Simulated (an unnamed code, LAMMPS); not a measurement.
# Ionic liquid MMIM+ FSI- with water at 450 K (134 atoms) in motion, part 3 of 3

How do the atoms of ionic liquid MMIM+ FSI- with water at 450 K (134 atoms) move, and what local order do they keep?

unnamed code; Kohn-Sham DFT, PBEsol, PAW (set soft_2), plane waves.

The cell: 25 C, 15 N, 51 H, 10 S, 23 O and 10 F. The network of contacts between molecules at the start is that of the classical potential that made the cell. The functional has no dispersion term. The density was typed from a rule of thumb and may lie off the real one at this temperature. Sampling is at Γ alone, for a cell whose shortest periodic width is 12 Å.

So far, density (g/cm³): step 5 (structure statistics late in the run) 1.47.

### Step 6. Single point at the last frame

The last frame is solved again with fuller output, to read the electronic structure of a thermally displaced geometry.

File input.yaml:

```yaml
crystal:
  lattice:
    - [11.75894, 0.0, 0.0]
    - [0.0, 11.75894, 0.0]
    - [0.0, 0.0, 11.75894]
  atoms:
    - { symbol: C, position: [0.21903, 0.67146, 0.85389] }
    - { symbol: "N", position: [0.31997, 0.71589, 0.7923] }
    - { symbol: C, position: [0.33184, 0.71384, 0.67771] }
    - { symbol: C, position: [0.42865, 0.76651, 0.64879] }
    - { symbol: "N", position: [0.4856, 0.79152, 0.75283] }
    - { symbol: C, position: [0.56384, 0.89052, 0.76345] }
    - { symbol: C, position: [0.41421, 0.76074, 0.83715] }
    - { symbol: H, position: [0.2409, 0.66278, 0.94688] }
    - { symbol: H, position: [0.20056, 0.57697, 0.82876] }
    - { symbol: H, position: [0.15346, 0.733, 0.83464] }
    - { symbol: H, position: [0.27003, 0.68684, 0.61594] }
    - { symbol: H, position: [0.4564, 0.77891, 0.56463] }
    - { symbol: H, position: [0.56412, 0.92484, 0.67132] }
    - { symbol: H, position: [0.65202, 0.86735, 0.77978] }
    - { symbol: H, position: [0.5367, 0.9634, 0.81265] }
    - { symbol: H, position: [0.42329, 0.77961, 0.92646] }
    - { symbol: C, position: [0.57301, 0.18726, 0.31198] }
    - { symbol: "N", position: [0.48557, 0.15565, 0.229] }
    - { symbol: C, position: [0.48158, 0.20565, 0.11903] }
    - { symbol: C, position: [0.38306, 0.16302, 0.07406] }
    - { symbol: "N", position: [0.31625, 0.12252, 0.16085] }
    - { symbol: C, position: [0.2008, 0.08444, 0.13862] }
    - { symbol: C, position: [0.38242, 0.12613, 0.25569] }
    - { symbol: H, position: [0.64087, 0.12357, 0.34027] }
    - { symbol: H, position: [0.53751, 0.22083, 0.38687] }
    - { symbol: H, position: [0.62346, 0.25429, 0.2673] }
    - { symbol: H, position: [0.54569, 0.24792, 0.0803] }
    - { symbol: H, position: [0.36141, 0.17039, 0.98258] }
    - { symbol: H, position: [0.16649, 0.13254, 0.06555] }
    - { symbol: H, position: [0.14729, 0.11787, 0.20304] }
    - { symbol: H, position: [0.1944, 0.99511, 0.1218] }
    - { symbol: H, position: [0.34716, 0.09239, 0.33614] }
    [... 96 atom lines left out ...]
    - { symbol: O, position: [0.61001, 0.0034, 0.01295] }
    - { symbol: H, position: [0.59706, 0.95875, 0.08558] }
    - { symbol: H, position: [0.6908, 0.98363, 0.00119] }
    - { symbol: O, position: [0.81046, 0.82149, 0.97153] }
    - { symbol: H, position: [0.86713, 0.76224, 0.9753] }
    - { symbol: H, position: [0.74921, 0.77472, 0.00567] }
kpoints:
  mp_grid: { grid: [1, 1, 1] }
hamiltonian:
  xc: pbesol
scf:
  occupations: { method: fixed }
output:
  forces: true
  stress: true
  populations: intrinsic
  dos:
    method: { smearing: { sigma: 0.15 } }
    de: 0.1
    projected: { site_lists: { C: [C], F: [F], H: [H], "N": ["N"], O: [O] } }
  eigenvalues: true
  write_density: true
  write_potential: true
  volumetric_format: npy
```

The run is started by

```
dft run input.yaml --threads 4 --pin off --max-ram 8192MiB --backend cpu --events-out ev --progress --plain --runs-dir out
```

Numbers of over 12 decimals in the logs are rounded to 6 here.

What it wrote:

```text
[...]
Crystal: 134 atoms, lattice volume = 1625.940 Å³
Basis set: ecut = 420 eV, 31799 PW (Γ), exchange–correlation on 160×160×160 points (8 copies of the dense FFT grid, shifted against one another)
Bands: 381, of which v1, the nominal top of the filled ones, is band 247 counted from 1 (246 counted from 0)
Symmetry: 1 space group operations
[...]
k-points: 1
[...]
SCF iter   1: F=—  HF=-42378.246863 eV  |F-HF|=—  |Δ(HF+E_count)|=         —  Δρ=9.08e-3  dr2=1.08e0  ethr=1.77e-3  ⟨swp⟩=5.0  Hψ=1461  notcnv=0  defer=131
[...]
SCF iter  11: F=-42377.973660 eV  HF=-42377.973660 eV  |F-HF|=3.42e-9  |Δ(HF+E_count)|=   8.38e-8  Δρ=1.29e-6  dr2=2.83e-8  ethr=2.02e-11  ⟨swp⟩=21.0  Hψ=3624  notcnv=0
SCF 1 converged in 11 iterations: F = -42377.973660 eV  dr2 = 2.83e-8
[...]
WARN: The input density's exchange-correlation potential varies sharply where the density is thin. Do not read a vacuum level from v_tot or v_xc, or from such a field of the output density. On a cell that repeats whose density bears no net charge and no dipole along the vacuum's axis use v_es (v_loc + v_h of the components); [...]
SCF converged after 11 iterations
Free energy (F): -42377.973660 eV
[...]
Internal energy: -42377.973660 eV  (E = F + TS)
E sigma→0 (E₀):  -42377.973660 eV
Fermi energy:    -0.099229 eV
[...]
--- Forces (eV/Å), atoms counted from 1 ---
  atom   1  C      1.43393383    -1.72217056     0.36958018
  atom   2  N     -0.20142208    -1.18435280     0.83980817
  atom   3  C     -0.48017482     0.15946155    -0.95714856
  atom   4  C      0.67486568    -0.45314830     2.29452820
  atom   5  N     -1.14137330     1.35193395    -0.40647802
  atom   6  C      0.37230238    -0.16816338    -3.33017952
  atom   7  C     -0.15304954     0.39265700    -0.38199584
  atom   8  H     -0.27187654     0.56310059    -0.79191824
  atom   9  H      0.12760077     1.97943795    -0.01574870
  atom  10  H     -0.83951281    -0.04261417     0.20323329
  atom  11  H     -0.53497371    -0.42336557     0.09166847
  atom  12  H      1.03150674     0.51747773    -1.07118193
  atom  13  H      0.21681461    -0.40222311     1.29393309
  atom  14  H      0.08396381    -0.28238784     0.50525773
[...]
atom 133  H      1.02782332    -0.23535776    -0.27112080
  atom 134  H     -0.48306278     0.68458067    -0.22184840
  max |Σ_I F_I| component: 9.88e-5 eV/Å
--- Stress (GPa, compression-positive) ---
        0.024326       0.414667      -0.515543
        0.414667       0.196349       0.610484
       -0.515543       0.610484      -0.514419
  P = ⅓ Tr σ = -0.0979 GPa (-0.979 kbar)
--- Band table (eV) ---
[...]
--- intrinsic populations: 134 sites ---
  site symbol       q [e]
     0      C      4.4202
     1      N      4.9915
     2      C      4.1244
[...]
133      H      0.6117
  spilling = 0.000000 (of n_electrons = 494.000000)
```

Elapsed: 22 s, on 4 threads of Arm Neoverse V2, shared host; peak memory 2.1 GiB; 83 s of CPU time.

The program notes that the exchange-correlation potential is rough where the density is thin.

Read from the output:

| Property | Result |
| --- | --- |
| free energy | -42377.9737 eV |
| free energy per atom | -316.2535 eV/atom |
| SCF cycles | 11 |
| pressure | -0.09791 GPa |
| r.m.s. force component | 1.094 eV/Å |
| longest force | 6.056 eV/Å |
| Fermi energy | -0.09923 eV |
| gap (highest filled to lowest empty level) | 3.78 eV |

Neighbours are counted within 1.34 Å (H-C), 1.21 Å (H-O), 1.82 Å (C-C), 1.79 Å (C-N), 1.88 Å (O-S), 2.08 Å (N-S), 1.98 Å (F-S), the cutoffs taken from the dynamics.

Length of the force by element and coordination:

| element | coordination | atoms | mean length of the force (eV/Å) | spread | least | most |
| --- | --- | --- | --- | --- | --- | --- |
| C | all | 25 | 2.2 | 1.10 | 0.544 | 5.10 |
| C | 3 | 15 | 2.15 | 1.25 | 0.544 | 5.10 |
| C | 4 | 10 | 2.28 | 0.813 | 0.834 | 3.66 |
| F | all | 10 | 0.985 | 0.461 | 0.341 | 1.81 |
| H | all | 51 | 0.977 | 0.579 | 0.108 | 3.26 |
| N | all | 15 | 1.86 | 0.683 | 0.987 | 3.23 |
| N | 2 | 5 | 1.16 | 0.133 | 0.987 | 1.28 |
| N | 3 | 10 | 2.21 | 0.569 | 1.47 | 3.23 |
| O | all | 23 | 1.64 | 0.803 | 0.465 | 3.72 |
| O | 1 | 20 | 1.69 | 0.837 | 0.465 | 3.72 |
| O | 2 | 3 | 1.29 | 0.366 | 0.827 | 1.72 |
| S | all | 10 | 2.97 | 1.71 | 1.19 | 6.06 |

Intrinsic-atomic-orbital charges by element and coordination:

| element | coordination | atoms | mean charge (e) | spread | least | most |
| --- | --- | --- | --- | --- | --- | --- |
| C | all | 25 | -0.221 | 0.185 | -0.465 | 0.0342 |
| C | 3 | 15 | -0.076 | 0.066 | -0.142 | 0.0342 |
| C | 4 | 10 | -0.438 | 0.0167 | -0.465 | -0.406 |
| F | all | 10 | -0.497 | 0.0234 | -0.527 | -0.449 |
| H | all | 51 | 0.24 | 0.0573 | 0.181 | 0.415 |
| N | all | 15 | -0.357 | 0.512 | -1.12 | 0.0237 |
| N | 2 | 5 | -1.08 | 0.0303 | -1.12 | -1.03 |
| N | 3 | 10 | 0.0041 | 0.016 | -0.029 | 0.0237 |
| O | all | 23 | -0.861 | 0.0296 | -0.916 | -0.800 |
| O | 1 | 20 | -0.869 | 0.0236 | -0.916 | -0.837 |
| O | 2 | 3 | -0.811 | 0.0116 | -0.827 | -0.800 |
| S | all | 10 | 2.34 | 0.0474 | 2.26 | 2.41 |

States in the cell by windows of 1 eV, zero at the Fermi level; the larger projections on atomic orbitals stand beside the total:

| from (eV) | to (eV) | total | O p | C p | F p | N p | H s |
| --- | --- | --- | --- | --- | --- | --- | --- |
| -10 | -9 | 21.7 | 0.6 | 5.4 | 3.2 | 3.5 | 2.3 |
| -9 | -8 | 14.8 | 1.1 | 1.6 | 4.5 | 1.3 | 0.9 |
| -8 | -7 | 18.2 | 3.5 | 4.2 | 1.5 | 2.0 | 2.8 |
| -7 | -6 | 40.2 | 9.9 | 7.4 | 4.5 | 6.3 | 2.7 |
| -6 | -5 | 54.1 | 8.4 | 16.6 | 7.1 | 7.7 | 8.3 |
| -5 | -4 | 45.0 | 9.0 | 9.3 | 16.6 | 2.5 | 4.4 |
| -4 | -3 | 52.7 | 16.5 | 13.1 | 9.1 | 3.8 | 6.5 |
| -3 | -2 | 35.5 | 23.4 | 1.7 | 3.2 | 3.7 | 0.7 |
| -2 | -1 | 41.1 | 24.6 | 4.3 | 2.9 | 6.6 | 1.5 |
| -1 | 0 | 29.7 | 12.0 | 7.0 | 0.8 | 8.6 | 0.1 |
| 0 | 1 | 1.5 | 0.6 | 0.5 | 0.0 | 0.2 | 0.0 |
| 1 | 3 | 0.0 | 0.0 | 0.0 | 0.0 | 0.0 | 0.0 |
| 3 | 4 | 4.6 | 0.0 | 2.4 | 0.0 | 1.5 | 0.3 |
| 4 | 5 | 13.1 | 0.5 | 6.1 | 0.4 | 2.3 | 0.9 |

With fixed occupations the program's Fermi level is the highest filled level; weight inside the gap is the broadening of levels at its edges.

Between -26 and -10 eV lie 137 more states.

Not all projections were asked for or kept, so they needn't add up to the total.

The levels nearest the highest filled one (over half full), pooled over k-points and spins:

| level less the highest filled one (eV) | occupation |
| --- | --- |
| -0.35 | 2 |
| -0.325 | 2 |
| -0.295 | 2 |
| -0.240 | 2 |
| -0.0887 | 2 |
| 0 | 2 |
| 3.78 | 0 |
| 3.96 | 0 |
| 4.01 | 0 |
| 4.07 | 0 |
| 4.38 | 0 |
| 4.50 | 0 |

Valence density in the ac plane at fractional y = 0.221, with atoms of C and H and F and N and O and S within 0.2 Å of it. It is the smooth field of the valence electrons, not physical close to the nuclei.

Values in units of 1e0 e/Å³, 13 rows by 16 columns, each cell a mean:
```
0.0 0.0 0.0 0.0 0.0 0.1 0.1 0.0 0.0 0.0 0.1 0.3 0.1 0.1 0.2 0.1
0.1 0.0 0.0 0.1 0.1 0.0 0.1 0.1 0.0 0.1 1.5 4.4 1.1 0.8 3.5 1.9
0.0 0.0 0.1 0.4 0.2 0.1 0.2 0.3 0.1 0.0 0.5 1.5 1.1 1.1 1.7 0.8
0.0 0.0 0.0 0.1 0.0 0.0 0.0 0.0 0.0 0.1 0.1 0.2 1.3 1.9 0.3 0.0
0.0 0.0 0.0 0.0 0.0 0.0 0.0 0.0 0.3 2.6 1.4 0.8 1.8 2.2 0.4 0.0
0.1 1.8 1.4 0.1 0.0 0.0 0.0 0.0 0.3 2.6 1.7 0.9 1.0 0.3 0.0 0.0
0.2 4.0 3.1 0.1 0.0 0.0 0.0 0.0 0.0 0.1 0.2 0.9 1.6 0.3 0.0 0.0
0.0 0.1 0.1 0.0 0.0 0.0 0.0 0.1 0.6 0.4 0.1 0.2 0.3 0.1 0.0 0.0
0.0 0.0 0.1 0.1 0.0 0.0 0.0 0.1 1.0 1.3 0.3 0.0 0.0 0.0 0.0 0.0
0.0 0.0 0.0 0.1 0.0 0.1 0.2 0.4 0.6 1.1 0.5 0.0 0.0 0.0 0.0 0.0
0.0 0.0 0.0 0.0 0.1 0.1 0.2 0.8 0.6 0.1 0.1 0.0 0.0 0.0 0.1 0.1
0.0 0.0 0.0 0.0 0.1 0.3 0.8 1.5 1.6 0.3 0.0 0.0 0.0 0.0 0.1 0.1
0.0 0.0 0.0 0.0 0.1 0.3 0.5 0.3 0.4 0.1 0.0 0.0 0.0 0.0 0.0 0.0
```
Columns run along a (11.8 Å), rows up along c (11.8 Å). Atoms in or near the plane, at fractional coordinates: C at (0.48, 0.12), H at (0.54, 0.39), F at (0.11, 0.52), N at (0.82, 0.68), O at (0.70, 0.86), S at (0.72, 0.58).

Electrostatic potential energy in the ac plane at fractional y = 0.221, with atoms of C and H and F and N and O and S within 0.2 Å of it. With pseudopotentials it is smooth inside the atoms' cores, unlike the true potential.

Ten even steps from '0' (-40 eV) to '9' (7 eV), each cell a mean:
```
999999999998899999999999999999999
999999999999999999999998999999999
999999999999999999999720277773138
999999888999999999999710032240017
999999746999999999999975520025469
999999888999999999999999852258999
999999999999999999999999862148999
999999999999999999988988730018999
999999999999999999621452232259999
999999999999999999500110005899999
996227999999999999865510016899999
993003899999999999999874336999999
997337999999999999999998646999999
999999999999999997799999999999999
999999999999999982178999999999999
999999999999999986336899999999999
999999999999999986104899999999999
999999999999998887656799999999999
999999999999998778888999999999999
999999999999988657899999999999999
999999999999885002799999999999889
999999999998775002589999999999999
999999999998777777689999999999999
999999999998889999999999999999999
```
Columns run along a (11.8 Å; values clipped at the 3rd and 97th percentile), rows up along c (11.8 Å). Atoms in or near the plane, at fractional coordinates: C at (0.48, 0.12), H at (0.54, 0.39), F at (0.11, 0.52), N at (0.82, 0.68), O at (0.70, 0.86), S at (0.72, 0.58).

Mean intrinsic-atomic-orbital charges: C -0.22, F -0.50, H +0.24, N -0.36, O -0.86, S +2.34 e. The largest share in the top eV of filled states is O p (41 % of the projected weight), and in the lowest eV of empty states C p (52 % of the projected weight).

Local excerpt of 13 atoms (numbers count through the whole input) about S100, which bears the longest force; x, y, z are measured from there.

| atom | x | y | z | distance (Å) | bonds | intrinsic-atomic-orbital charge (e) | Fx | Fy | Fz (eV/Å) |
| --- | --- | --- | --- | --- | --- | --- | --- | --- | --- |
| S100 | 0.00 | 0.00 | 0.00 | 0.00 | 4 | 2.34 | 4.84 | 0.65 | 3.58 |
| O101 | -0.84 | -0.46 | -1.01 | 1.39 | 1 | -0.85 | -1.68 | -0.59 | -2.32 |
| O102 | 1.48 | -0.03 | -0.17 | 1.49 | 1 | -0.87 | -2.60 | -0.34 | -0.03 |
| F103 | -0.25 | 1.53 | 0.26 | 1.57 | 1 | -0.47 | -0.35 | 0.34 | -0.60 |
| N99 | -0.46 | -0.37 | 1.50 | 1.61 | 2 | -1.06 | 0.16 | -0.41 | 0.91 |
| S104 | -0.09 | -1.79 | 2.08 | 2.75 | 4 | 2.28 | 0.40 | 0.07 | -2.30 |
| O106 | -0.07 | -2.74 | 0.95 | 2.91 | 1 | -0.90 | -0.61 | -0.31 | 1.73 |
| H32 | 2.51 | -0.16 | -1.86 | 3.13 | 1 | 0.24 | 0.50 | 0.37 | -0.03 |
| F125 | 0.62 | 2.42 | -2.08 | 3.25 | 1 | -0.49 | -0.71 | -1.25 | 0.69 |
| F107 | 1.51 | -1.77 | 2.38 | 3.33 | 1 | -0.51 | -0.22 | 0.46 | 0.53 |
| H30 | 0.16 | 0.14 | -3.42 | 3.43 | 1 | 0.23 | -0.81 | -0.23 | 1.48 |
| H42 | -2.35 | 2.84 | -0.42 | 3.71 | 1 | 0.23 | -0.12 | 0.12 | -0.21 |
| H41 | -1.03 | 3.65 | 0.33 | 3.81 | 1 | 0.22 | 1.98 | 0.76 | 0.11 |

The column of bonds counts only the pairs H-C within 1.34 Å, H-O within 1.21 Å, C-C within 1.82 Å, C-N within 1.79 Å, O-S within 1.88 Å, N-S within 2.08 Å, F-S within 1.98 Å; other neighbours, such as metal atoms beside each other in a compound, aren't counted, and periodic images can show an atom twice.

### Step 7. Summary of results

- mean temperature, second half: 488.3 K
- temperature swing, second half: 20.71 K
- slope of the conserved energy against time, by least squares: -0.1854 meV/atom/ps
- free energy per atom: -316.2535 eV/atom
- pressure: -0.09791 GPa
- r.m.s. force component: 1.094 eV/Å
- gap (highest filled to lowest empty level): 3.78 eV
- wall time of the 3 DFT runs: 32 min

Over the second half of 140 fs the temperature averages 488 K with swings of 21 K r.m.s. The conserved energy stays within 0.089 meV/atom, peak to peak. The run spans 0.14 ps, too short for its means to be equilibrium values. With the cutoffs above, 60 % of C atoms have 3, all F atoms have 1, all H atoms have 1 and 67 % of N atoms have 3 bonded neighbours. The highest filled and lowest empty levels differ by 3.78 eV (at Γ alone); a semilocal functional tends to put such gaps too low. In a disordered cell it changes from sample to sample and from frame to frame.

**Limits.** The network of contacts between molecules at the start is that of the classical potential that made the cell; DFT moved the atoms only locally, and no bond changed. The pressure of a single frame lacks the kinetic term, about 0.56 GPa here.

[Logs are printed without paths, hosts, clocks, repeated set-up lines and the standing remarks that a program may print on its own settings, such as how far it seeks lower states.]

[Hosts, paths, dates, database ids (printed as entryN), source tags and the programs' standing remarks are cut or masked in the printed files.]
